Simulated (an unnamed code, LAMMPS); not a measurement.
# Glassy 48SiO2-22Al2O3-15ZnO-15BaO (mol %) (126 atoms) in motion, part 2 of 2

How do the atoms of glassy 48SiO2-22Al2O3-15ZnO-15BaO (mol %) (126 atoms) move, and what local order do they keep?

unnamed code; Kohn-Sham DFT, PBEsol, PAW (set soft_2), plane waves.

The cell: 19 Si, 18 Al, 6 Zn, 6 Ba and 77 O. The quench rate of 10 K/ps far exceeds what a furnace or splat quench reaches. The starting topology of bonds comes from the classical model. Sampling is at Γ alone, for a cell whose shortest periodic width is 12 Å. No spin–orbit coupling is included.

So far. Step 3 (Dynamics at 400 K): Over the second half of 113 fs the temperature averages 376 K, falling from about 401 to 357 K (means over the first and last quarter of that half). The conserved energy stays within 0.059 meV/atom, peak to peak. From first frame to last Zn has the largest mean square displacement, 0.12 Å² at the end; the farthest move is 0.67 Å. The count of bonds goes from 221 in the first frame to 219 in the last, by one set of cutoffs: 7 pairs passed out of them and 5 came within.

**4. Structure statistics late in the run**

The g(r) is a mean over the second half; what follows it is taken at the last frame.

Density 3.49 g/cm³, 13.08 Å³ an atom.

Mean of 16 frames. g(r), total and by pair (bins of 0.2 Å):

| r (Å) | total | O-O | O-Si | O-Al | O-Ba | O-Zn | Si-Si |
| --- | --- | --- | --- | --- | --- | --- | --- |
| 1.50 | 0.48 | 0.00 | 2.59 | 0.00 | 0.00 | 0.00 | 0.00 |
| 1.70 | 3.01 | 0.00 | 10.03 | 6.48 | 0.00 | 0.35 | 0.00 |
| 1.90 | 1.00 | 0.00 | 0.03 | 4.23 | 0.00 | 4.34 | 0.00 |
| 2.10 | 0.18 | 0.00 | 0.04 | 0.25 | 0.00 | 2.27 | 0.00 |
| 2.30 | 0.10 | 0.07 | 0.05 | 0.11 | 0.00 | 0.83 | 0.00 |
| 2.50 | 0.63 | 1.25 | 0.06 | 0.07 | 1.96 | 0.52 | 0.00 |
| 2.70 | 1.52 | 3.46 | 0.04 | 0.09 | 2.74 | 0.29 | 0.00 |
| 2.90 | 1.19 | 2.17 | 0.15 | 0.32 | 1.46 | 0.17 | 1.16 |
| 3.10 | 1.08 | 1.03 | 0.41 | 0.46 | 1.23 | 0.69 | 3.54 |
| 3.30 | 0.93 | 0.72 | 0.64 | 0.92 | 0.87 | 0.77 | 1.40 |
| 3.50 | 0.91 | 0.72 | 0.98 | 1.06 | 0.99 | 0.61 | 0.13 |
| 3.70 | 1.02 | 0.68 | 1.40 | 1.42 | 1.13 | 0.90 | 0.37 |
| 3.90 | 1.08 | 0.65 | 1.68 | 1.40 | 0.92 | 1.13 | 0.72 |
| 4.10 | 1.02 | 0.58 | 1.66 | 1.38 | 0.73 | 1.60 | 0.62 |
| 4.30 | 1.09 | 0.68 | 1.50 | 1.76 | 0.87 | 1.33 | 0.28 |
| 4.50 | 1.03 | 0.83 | 0.96 | 1.55 | 0.71 | 1.37 | 0.36 |
| 4.70 | 0.93 | 1.09 | 0.69 | 0.78 | 1.27 | 0.91 | 0.98 |
| 4.90 | 0.99 | 1.30 | 0.68 | 0.57 | 1.44 | 0.76 | 1.52 |
| 5.10 | 1.08 | 1.52 | 0.79 | 0.53 | 1.52 | 0.72 | 1.84 |
| 5.30 | 1.02 | 1.35 | 0.70 | 0.72 | 1.29 | 0.67 | 1.35 |
| 5.50 | 0.91 | 1.11 | 0.73 | 0.77 | 0.72 | 0.76 | 1.16 |
| 5.70 | 0.95 | 0.92 | 0.99 | 0.94 | 0.82 | 1.11 | 0.67 |

Bonds by pair of elements; cutoffs follow the first minimum of g(r), held within bounds set by covalent radii, and pairs that aren't listed don't count as bonded:

| pair A-B | cutoff (Å) | bonds | mean length (Å) | spread (Å) | shortest (Å) | B about A | A about B |
| --- | --- | --- | --- | --- | --- | --- | --- |
| O-Si | 1.98 | 76 | 1.65 | 0.047 | 1.52 | 0.987 | 4 |
| O-Al | 2.49 | 76 | 1.82 | 0.112 | 1.65 | 0.987 | 4.22 |
| O-Ba | 3.38 | 45 | 2.82 | 0.269 | 2.46 | 0.584 | 7.5 |
| O-Zn | 2.48 | 22 | 2.02 | 0.142 | 1.83 | 0.286 | 3.67 |

How many atoms have how many bonded neighbours:

| element | mean | 2 | 3 | 4 | 5 | 6 | 7 | 8 | 10 |
| --- | --- | --- | --- | --- | --- | --- | --- | --- | --- |
| Al | 4.22 | 0 | 0 | 14 | 4 | 0 | 0 | 0 | 0 |
| Ba | 7.5 | 0 | 0 | 0 | 0 | 2 | 1 | 2 | 1 |
| O | 2.84 | 25 | 41 | 9 | 2 | 0 | 0 | 0 | 0 |
| Si | 4 | 0 | 0 | 19 | 0 | 0 | 0 | 0 | 0 |
| Zn | 3.67 | 0 | 3 | 2 | 1 | 0 | 0 | 0 | 0 |

Bond angles (no mean is given where the spread exceeds 20°):

| angle | count | mean (°) | spread (°) |
| --- | --- | --- | --- |
| O-Al-O | 124 | 108 | 16.8 |
| O-Si-O | 114 | 109 | 7.7 |
| Ba-O-Si | 44 | - | - |
| Al-O-Si | 42 | 130 | 15 |

Oxygen atoms by the number of network formers (Si, P, Ge, B, Al, As, Ga) bound to them:

| network formers bound to O | O atoms | per cent |
| --- | --- | --- |
| 0 | 0 | 0 |
| 1 | 12 | 15.6 |
| 2 | 55 | 71.4 |
| 3 | 10 | 13 |

Network units: each former by its oxygen neighbours and how many of them bridge to another former:

| former | O neighbours | bridging O | atoms |
| --- | --- | --- | --- |
| Si | 4 | 2 | 1 |
| Si | 4 | 3 | 7 |
| Si | 4 | 4 | 11 |
| Al | 4 | 3 | 3 |
| Al | 4 | 4 | 11 |
| Al | 5 | 5 | 4 |

Bond length by coordination (bonds to H left out):

| element | coordination | atoms | mean bond length (Å) |
| --- | --- | --- | --- |
| Al | 4 | 14 | 1.80 |
| Al | 5 | 4 | 1.89 |
| Ba | 6 | 2 | 2.75 |
| Ba | 7 | 1 | 2.73 |
| Ba | 8 | 2 | 2.86 |
| Ba | 10 | 1 | 2.88 |
| O | 2 | 25 | 1.69 |
| O | 3 | 41 | 1.99 |
| O | 4 | 9 | 2.27 |
| O | 5 | 2 | 2.35 |
| Zn | 3 | 3 | 1.96 |
| Zn | 4 | 2 | 2.01 |
| Zn | 5 | 1 | 2.12 |

Rings of the network by King's shortest-path rule, up to 12 atoms, one path for each pair of neighbours; H, halogens, alkali and alkaline-earth atoms are left out, and the last column divides by all other atoms, bonded or not:

| ring size (atoms) | rings | per network atom |
| --- | --- | --- |
| 4 | 6 | 0.05 |
| 6 | 14 | 0.117 |
| 8 | 29 | 0.242 |
| 10 | 37 | 0.308 |
| 12 | 28 | 0.233 |

For some of the pairs, g(r) has its first main peak near 2.7 Å (O-O), 1.6 Å (O-Si), 1.8 Å (O-Al), 2.6 Å (O-Ba), 1.9 Å (O-Zn) and 3.1 Å (Si-Si). Counting bonds as in the table, 78 % of Al atoms have 4, 33 % of Ba atoms have 6 and as many 8, 53 % of O atoms have 3 and all Si atoms have 4 bonded neighbours. The O-Al-O angle averages 108° with a spread of 17°. Counting bonds to Si and Al alone, not to Zn, 71 % of the oxygens join two of these atoms and 16 % one; 13 % join three. The commonest Si unit has 4 oxygens, 4 of them shared with other formers (11 of 19 atoms). Rings of 10 atoms are the most common (32 % of those counted); sizes run from 4 to 12, where the search stops.

**5. Single point at the last frame**

The last frame is solved again with fuller output, to read the electronic structure of a thermally displaced geometry.

input.yaml

```yaml
crystal:
  lattice:
    - [11.81169, 0.0, 0.0]
    - [0.0, 11.81169, 0.0]
    - [0.0, 0.0, 11.81169]
  atoms:
    - { symbol: Si, position: [0.57394, 0.59085, 0.04108] }
    - { symbol: Si, position: [0.03963, 0.27694, 0.29819] }
    - { symbol: Si, position: [0.42516, 0.54521, 0.61485] }
    - { symbol: Si, position: [0.08796, 0.48796, 0.13257] }
    - { symbol: Si, position: [0.82342, 0.8316, 0.08532] }
    - { symbol: Si, position: [0.61965, 0.9906, 0.7427] }
    - { symbol: Si, position: [0.93021, 0.64739, 0.24368] }
    - { symbol: Si, position: [0.83195, 0.35223, 0.68025] }
    - { symbol: Si, position: [0.5189, 0.87796, 0.5437] }
    - { symbol: Si, position: [0.59022, 0.18716, 0.16456] }
    - { symbol: Si, position: [0.02911, 0.95158, 0.53415] }
    - { symbol: Si, position: [0.91269, 0.18772, 0.86924] }
    - { symbol: Si, position: [0.19536, 0.38086, 0.46331] }
    - { symbol: Si, position: [0.99185, 0.96338, 0.93822] }
    - { symbol: Si, position: [0.65335, 0.70052, 0.42124] }
    - { symbol: Si, position: [0.36852, 0.06453, 0.73965] }
    - { symbol: Si, position: [0.02928, 0.51404, 0.64007] }
    - { symbol: Si, position: [0.23199, 0.52456, 0.79265] }
    - { symbol: Si, position: [0.79662, 0.28279, 0.418] }
    - { symbol: Al, position: [0.31062, 0.60298, 0.05348] }
    - { symbol: Al, position: [0.35285, 0.56404, 0.37136] }
    - { symbol: Al, position: [0.57901, 0.4325, 0.42404] }
    - { symbol: Al, position: [0.1098, 0.79886, 0.36091] }
    - { symbol: Al, position: [0.86699, 0.7332, 0.58938] }
    - { symbol: Al, position: [0.28368, 0.74665, 0.55915] }
    - { symbol: Al, position: [0.30105, 9.0e-05, 0.51503] }
    - { symbol: Al, position: [0.57347, 0.81377, 0.17571] }
    - { symbol: Al, position: [0.34325, 0.28529, 0.8315] }
    - { symbol: Al, position: [0.83425, 0.25105, 0.08745] }
    - { symbol: Al, position: [0.34457, 0.23043, 0.08972] }
    - { symbol: Al, position: [0.73548, 0.46022, 0.22835] }
    - { symbol: Al, position: [0.46758, 0.41199, 0.18513] }
    [... 88 atom lines left out ...]
    - { symbol: O, position: [0.95107, 0.41515, 0.69291] }
    - { symbol: O, position: [0.16234, 0.78546, 0.4954] }
    - { symbol: O, position: [0.74736, 0.15308, 0.42486] }
    - { symbol: O, position: [0.37149, 0.09202, 0.60295] }
    - { symbol: O, position: [0.97348, 0.07367, 0.55181] }
    - { symbol: O, position: [0.68795, 0.93631, 0.84847] }
kpoints:
  mp_grid: { grid: [1, 1, 1] }
hamiltonian:
  xc: pbesol
scf:
  occupations: { method: fixed }
output:
  forces: true
  stress: true
  populations: true
  dos:
    method: { smearing: { sigma: 0.1 } }
    de: 0.1
    projected: { site_lists: { Al: [Al], Ba: [Ba], O: [O], Si: [Si], Zn: [Zn] } }
  eigenvalues: true
  write_density: true
  write_potential: true
  volumetric_format: npy
  elf: true
```

Launch:

```
$ dft run input.yaml --threads 4 --pin off --max-ram 8192MiB --backend cpu --events-out ev --progress --plain --runs-dir out
```

Numbers of over 12 decimals in the logs are rounded to 6 here.

The log of the run:

```text
[...]
Crystal: 126 atoms, lattice volume = 1647.920 Å³
Basis set: ecut = 420 eV, 32231 PW (Γ), exchange–correlation on 160×160×160 points (8 copies of the dense FFT grid, shifted against one another)
Bands: 488, of which v1, the nominal top of the filled ones, is band 362 counted from 1 (361 counted from 0)
Symmetry: 1 space group operations
[...]
k-points: 1
[...]
SCF iter   1: F=—  HF=-119437.430153 eV  |F-HF|=—  |Δ(HF+E_count)|=         —  Δρ=1.25e-2  dr2=2.08e0  ethr=1.77e-3  ⟨swp⟩=4.0  Hψ=1865  notcnv=0  defer=124
[...]
SCF iter  10: F=-119436.846875 eV  HF=-119436.846875 eV  |F-HF|=2.33e-9  |Δ(HF+E_count)|=   2.67e-7  Δρ=2.35e-6  dr2=8.34e-8  ethr=1.38e-11  ⟨swp⟩=26.0  Hψ=5231  notcnv=0
SCF 1 converged in 10 iterations: F = -119436.846875 eV  dr2 = 8.34e-8
[...]
SCF converged after 10 iterations
Free energy (F): -119436.846875 eV
[...]
Internal energy: -119436.846875 eV  (E = F + TS)
E sigma→0 (E₀):  -119436.846875 eV
Fermi energy:    5.111253 eV
[...]
--- Forces (eV/Å), atoms counted from 1 ---
  atom   1  Si    -0.18232819    -0.29992412     0.58665487
  atom   2  Si    -0.65680145    -0.46472141     0.36316111
  atom   3  Si     0.49945783     0.51795565     0.75679411
  atom   4  Si    -0.03054755    -1.37206417    -1.24613950
  atom   5  Si    -0.05752151    -3.03077587    -2.33059352
  atom   6  Si    -1.82561982    -0.17632746     0.76237510
  atom   7  Si     0.19253176     0.86775812     0.62881124
  atom   8  Si    -0.58770807    -0.05888312     0.83928690
  atom   9  Si     0.14134011    -1.68091576    -1.16614837
  atom  10  Si    -1.13187162    -0.89338471    -0.12968346
  atom  11  Si     0.41749489    -1.61387886     0.86152854
  atom  12  Si    -1.18891227     1.88356472     1.05229510
  atom  13  Si    -0.83907859     0.37863504     0.73540348
  atom  14  Si     1.46932700    -2.71793485     0.05586234
[...]
atom 125  O     -2.23718284     1.56328584     0.87940819
  atom 126  O     -0.45400585     0.80048779    -0.78715820
  max |Σ_I F_I| component: 1.07e-4 eV/Å
--- Stress (GPa, compression-positive) ---
       -2.193911       0.147036       1.358437
        0.147031      -0.672996       1.314163
        1.358432       1.314171      -1.127828
  P = ⅓ Tr σ = -1.3316 GPa (-13.316 kbar)
--- Band table (eV) ---
[...]
--- Löwdin populations: 126 sites ---
  site symbol       q [e]
     0     Si      2.4218
     1     Si      2.2758
     2     Si      2.3134
[...]
125      O      6.9204
  spilling = 0.011717 (of n_electrons = 724.000000)
```

It took 14 s on 4 threads of AMD EPYC 9R45, shared host; peak memory 2.6 GiB; 52 s of CPU time.

Read from the output:

* free energy: -119436.8469 eV
* free energy per atom: -947.9115 eV/atom
* SCF cycles: 10
* pressure: -1.332 GPa
* r.m.s. force component: 0.8597 eV/Å
* longest force: 4.096 eV/Å
* Fermi energy: 5.111 eV
* gap (highest filled to lowest empty level): 2.803 eV
* spilling of the projection: 0.01172

Neighbours are counted within 1.98 Å (O-Si), 2.49 Å (O-Al), 3.38 Å (O-Ba), 2.48 Å (O-Zn), the cutoffs taken from the dynamics.

Length of the force by element and coordination:

| element | coordination | atoms | mean length of the force (eV/Å) | spread | least | most |
| --- | --- | --- | --- | --- | --- | --- |
| Al | all | 18 | 1.46 | 0.606 | 0.474 | 3.11 |
| Al | 4 | 14 | 1.51 | 0.661 | 0.474 | 3.11 |
| Al | 5 | 4 | 1.29 | 0.295 | 0.856 | 1.68 |
| Ba | all | 6 | 0.843 | 0.340 | 0.456 | 1.40 |
| Ba | 6 | 2 | 0.992 | 0.411 | 0.582 | 1.40 |
| Ba | 7 | 1 | 0.971 | 0 | 0.971 | 0.971 |
| Ba | 8 | 2 | 0.505 | 0.0499 | 0.456 | 0.555 |
| Ba | 10 | 1 | 1.09 | 0 | 1.09 | 1.09 |
| O | all | 77 | 1.24 | 0.710 | 0.292 | 4.10 |
| O | 2 | 25 | 1.46 | 0.947 | 0.310 | 4.10 |
| O | 3 | 41 | 1.16 | 0.529 | 0.365 | 2.87 |
| O | 4 | 9 | 1.05 | 0.554 | 0.292 | 1.92 |
| O | 5 | 2 | 0.825 | 0.0747 | 0.751 | 0.900 |
| Si | all | 19 | 1.73 | 0.865 | 0.378 | 3.82 |
| Zn | all | 6 | 0.526 | 0.127 | 0.397 | 0.745 |
| Zn | 3 | 3 | 0.530 | 0.152 | 0.423 | 0.745 |
| Zn | 4 | 2 | 0.584 | 0.0446 | 0.540 | 0.629 |
| Zn | 5 | 1 | 0.397 | 0 | 0.397 | 0.397 |

Löwdin charges by element and coordination (they lack the spilled electrons, 0.067 e an atom on average):

| element | coordination | atoms | mean charge (e) | spread | least | most |
| --- | --- | --- | --- | --- | --- | --- |
| Al | all | 18 | 1.26 | 0.0486 | 1.16 | 1.36 |
| Al | 4 | 14 | 1.27 | 0.0393 | 1.20 | 1.36 |
| Al | 5 | 4 | 1.23 | 0.066 | 1.16 | 1.32 |
| Ba | all | 6 | 1.89 | 0.0238 | 1.85 | 1.92 |
| Ba | 6 | 2 | 1.90 | 0.0032 | 1.90 | 1.91 |
| Ba | 7 | 1 | 1.92 | 0 | 1.92 | 1.92 |
| Ba | 8 | 2 | 1.86 | 0.0083 | 1.85 | 1.87 |
| Ba | 10 | 1 | 1.91 | 0 | 1.91 | 1.91 |
| O | all | 77 | -0.855 | 0.0754 | -1.07 | -0.747 |
| O | 2 | 25 | -0.812 | 0.0505 | -0.925 | -0.747 |
| O | 3 | 41 | -0.865 | 0.0727 | -1.07 | -0.772 |
| O | 4 | 9 | -0.898 | 0.0706 | -1.00 | -0.794 |
| O | 5 | 2 | -1.00 | 0.0045 | -1.01 | -1 |
| Si | all | 19 | 1.66 | 0.0491 | 1.57 | 1.72 |
| Zn | all | 6 | 1.47 | 0.022 | 1.44 | 1.51 |
| Zn | 3 | 3 | 1.46 | 0.0132 | 1.44 | 1.47 |
| Zn | 4 | 2 | 1.49 | 0.0171 | 1.47 | 1.51 |
| Zn | 5 | 1 | 1.49 | 0 | 1.49 | 1.49 |

States in the cell by windows of 1 eV, zero at the Fermi level; the larger projections on atomic orbitals stand beside the total:

| from (eV) | to (eV) | total | O p | Zn d | O s | Ba p |
| --- | --- | --- | --- | --- | --- | --- |
| -18 | -17 | 52.8 | 0.5 | 0.2 | 41.8 | 0.2 |
| -17 | -16 | 22.0 | 0.2 | 0.1 | 17.9 | 0.1 |
| -16 | -15 | 2.0 | 0.0 | 0.0 | 1.6 | 0.0 |
| -15 | -12 | 0.0 | 0.0 | 0.0 | 0.0 | 0.0 |
| -12 | -11 | 8.9 | 0.5 | 0.0 | 0.1 | 8.1 |
| -11 | -10 | 27.1 | 1.8 | 0.0 | 0.4 | 24.5 |
| -10 | -9 | 7.7 | 5.0 | 0.0 | 0.4 | 0.2 |
| -9 | -8 | 11.9 | 8.0 | 0.1 | 0.6 | 0.1 |
| -8 | -7 | 18.0 | 12.3 | 0.6 | 0.8 | 0.1 |
| -7 | -6 | 42.4 | 26.8 | 7.1 | 0.8 | 0.1 |
| -6 | -5 | 85.8 | 40.5 | 33.8 | 1.4 | 0.3 |
| -5 | -4 | 66.1 | 45.2 | 9.8 | 1.9 | 0.3 |
| -4 | -3 | 77.8 | 64.9 | 3.1 | 1.6 | 0.5 |
| -3 | -2 | 88.2 | 78.7 | 2.3 | 1.1 | 0.5 |
| -2 | -1 | 94.4 | 86.9 | 2.3 | 0.7 | 0.3 |
| -1 | 0 | 29.1 | 27.2 | 0.4 | 0.2 | 0.1 |
| 0 | 1 | 0.7 | 0.7 | 0.0 | 0.0 | 0.0 |
| 1 | 2 | 0.0 | 0.0 | 0.0 | 0.0 | 0.0 |
| 2 | 3 | 2.0 | 0.2 | 0.0 | 0.5 | 0.0 |
| 3 | 4 | 2.2 | 0.4 | 0.0 | 0.3 | 0.0 |
| 4 | 5 | 15.2 | 2.0 | 0.1 | 1.7 | 0.0 |

With fixed occupations the program's Fermi level is the highest filled level; weight inside the gap is the broadening of levels at its edges.

Between -26 and -18 eV lie 87 more states.

The levels nearest the highest filled one (over half full), pooled over k-points and spins:

| level less the highest filled one (eV) | occupation |
| --- | --- |
| -0.610 | 2 |
| -0.583 | 2 |
| -0.535 | 2 |
| -0.407 | 2 |
| -0.208 | 2 |
| 0 | 2 |
| 2.80 | 0 |
| 3.83 | 0 |
| 4.12 | 0 |
| 4.17 | 0 |
| 4.46 | 0 |
| 4.65 | 0 |

Valence density in the ab plane at fractional z = 0.284, with atoms of Si and Zn and Ba and O within 0.2 Å of it. It is the smooth field of the valence electrons, not physical close to the nuclei.

Values in e/Å³, 13 rows by 16 columns, each cell a mean:
```
 0  0  1  1  0  0  0  0  0  0  0  0  1  1  1  0
 0  0  1  3  0  0  0  0  0  0  0  0  0  0  0  0
 0  0  1  1  0  0  0  0  0  2  2  0  0  0  0  0
 1  0  0  0  0  2  1  0  0  2  2  0  0  0  0  0
 1  0  0  0  1  4  2  0  0  0  0  0  0  1  0  1
 0  0  0  0  0  0  0  0  0  0  0  0  2  5  1  0
 0  0  0  0  0  0  0  2  1  0  0  0  0  1  0  0
 0  0  0  0  0  0  0  1  0  0  0  0  0  0  0  0
 0  1  0  0  0  0  0  0  0  0  0  0  0  0  1  0
 0  0  0  0  0  0  0  0  0  0  0  0  0  0  2  1
 1  2  0  0  0  0  0  0  1  1  0  0  0  0  0  0
 0  1  1  0  0  0  1  0  3  4  0  0  0  0  0  0
 0  0  8 11  0  0  3  1  0  0  0  0  1  1  1  0
```
Columns run along a (11.8 Å), rows up along b (11.8 Å). Atoms in or near the plane, at fractional coordinates: Si at (0.04, 0.28), Zn at (0.18, 0.02), Ba at (0.82, 0.99), O at (0.56, 0.12), O at (0.62, 0.76), O at (0.34, 0.67), O at (0.83, 0.57).

ELF in the ab plane at fractional z = 0.284, with atoms of Si and Zn and Ba and O within 0.2 Å of it. It is the smooth field of the valence electrons, not physical close to the nuclei.

Ten even steps from '0' (0.00) to '9' (0.87), each cell a mean:
```
110011011111111100000005992049710
210024554100112210000002799899400
110268898610135421012100146753000
001489889720134310257631000011100
011268886411111002799984100356410
455213431246520005886896100365311
888620003799974004898985100123236
998740015885796101467641001221149
887520015897885100000000157886227
443100001489841010000000389789623
000000000012113676200000488579731
000000012110147999610000279997510
133200134310158999620011013543100
578620023100026997410157631000001
689850000012211342100279861000002
578741000147641100000168740035532
122210000367763000000024310389985
111220000145541000000000001599986
368752000001100013332000000379863
699984100000000158886300000024311
799983100000011288568510000000002
578631111111111169789610024553001
012110001121000126887401599999510
000110001121100111332004994269820
```
Columns run along a (11.8 Å), rows up along b (11.8 Å). Atoms in or near the plane, at fractional coordinates: Si at (0.04, 0.28), Zn at (0.18, 0.02), Ba at (0.82, 0.99), O at (0.56, 0.12), O at (0.62, 0.76), O at (0.34, 0.67), O at (0.83, 0.57).

Mean Löwdin charges: Al +1.26, Ba +1.89, O -0.86, Si +1.66, Zn +1.47 e (they miss 1.2 % of the electrons, so they add up to more than the cell's charge).

The surroundings of O82, which has 4 bonded neighbours where the commonest count for O is 3, nearest first, numbered as they follow in the input and with coordinates relative to it.

| atom | x | y | z | distance (Å) | bonds | Löwdin charge (e) | Fx | Fy | Fz (eV/Å) |
| --- | --- | --- | --- | --- | --- | --- | --- | --- | --- |
| O82 | 0.00 | 0.00 | 0.00 | 0.00 | 4 | -0.86 | 0.74 | -0.85 | -0.23 |
| Si16 | 1.02 | -1.05 | -0.77 | 1.65 | 4 | 1.57 | 0.90 | -1.08 | -0.09 |
| Al28 | 0.72 | 1.56 | 0.32 | 1.74 | 4 | 1.20 | 0.10 | 1.21 | 0.67 |
| Ba44 | -1.85 | 0.50 | -1.74 | 2.59 | 10 | 1.91 | -0.70 | 0.58 | -0.59 |
| O111 | 0.42 | -2.53 | -0.40 | 2.60 | 4 | -0.99 | 0.04 | 0.26 | -0.12 |
| O124 | 1.05 | -0.73 | -2.38 | 2.70 | 3 | -0.80 | 0.29 | 0.92 | 1.08 |
| O60 | 1.91 | 1.75 | -0.96 | 2.76 | 3 | -0.91 | -0.03 | -0.12 | -0.37 |
| O114 | -0.70 | 2.70 | 0.31 | 2.80 | 4 | -0.80 | -0.82 | 0.30 | -0.01 |
| O89 | 2.62 | -1.05 | -0.22 | 2.83 | 2 | -0.79 | -0.20 | -0.11 | 0.38 |
| O64 | 1.44 | 1.70 | 1.88 | 2.92 | 3 | -0.93 | 0.13 | -0.32 | -0.11 |
| O97 | -1.08 | 1.01 | 2.52 | 2.93 | 3 | -0.84 | -0.37 | 1.42 | -0.79 |

The column of bonds counts only the pairs O-Si within 1.98 Å, O-Al within 2.49 Å, O-Ba within 3.38 Å, O-Zn within 2.48 Å; other neighbours, such as metal atoms beside each other in a compound, aren't counted, and periodic images can show an atom twice.

**6. What came out**

```yaml
mean_temperature_second_half: 376.1 K
temperature_swing_second_half: 21.48 K
slope_of_the_conserved_energy_against_time_by_least_squares: 0.1133 meV/atom/ps
free_energy_per_atom: -947.9115 eV/atom
pressure: -1.332 GPa
r_m_s_force_component: 0.8597 eV/Å
spacing_of_highest_filled_and_lowest_empty_level: 2.803 eV
wall_time_of_the_2_dft_runs: 8.7 min
```

What this shows: Over the second half of 113 fs the temperature averages 376 K, falling from about 401 to 357 K (means over the first and last quarter of that half). The conserved energy stays within 0.059 meV/atom, peak to peak. The count of bonds goes from 221 in the first frame to 219 in the last, by one set of cutoffs: 7 pairs passed out of them and 5 came within. The run spans 0.11 ps, too short for its means to be equilibrium values. Counting bonds as in the table, 78 % of Al atoms have 4, 33 % of Ba atoms have 6 and as many 8, 53 % of O atoms have 3 and all Si atoms have 4 bonded neighbours. Counting bonds to Si and Al alone, not to Zn, 71 % of the oxygens join two of these atoms and 16 % one; 13 % join three. Between filled and empty levels lie 2.80 eV (at Γ alone); a semilocal functional tends to put such gaps too low. In a disordered cell it changes from sample to sample, and tail or defect levels can set it.

What to keep in mind: The starting topology of bonds comes from the classical model; in DFT 7 of its 221 bonded pairs passed out of the cutoffs and 5 came within them. The pressure of a single frame lacks the kinetic term, about 0.40 GPa here.

[Logs are printed without paths, hosts, clocks, repeated set-up lines and the standing remarks that a program may print on its own settings, such as how far it seeks lower states.]

[Hosts, paths, dates, database ids (printed as entryN), source tags and the programs' standing remarks are cut or masked in the printed files.]
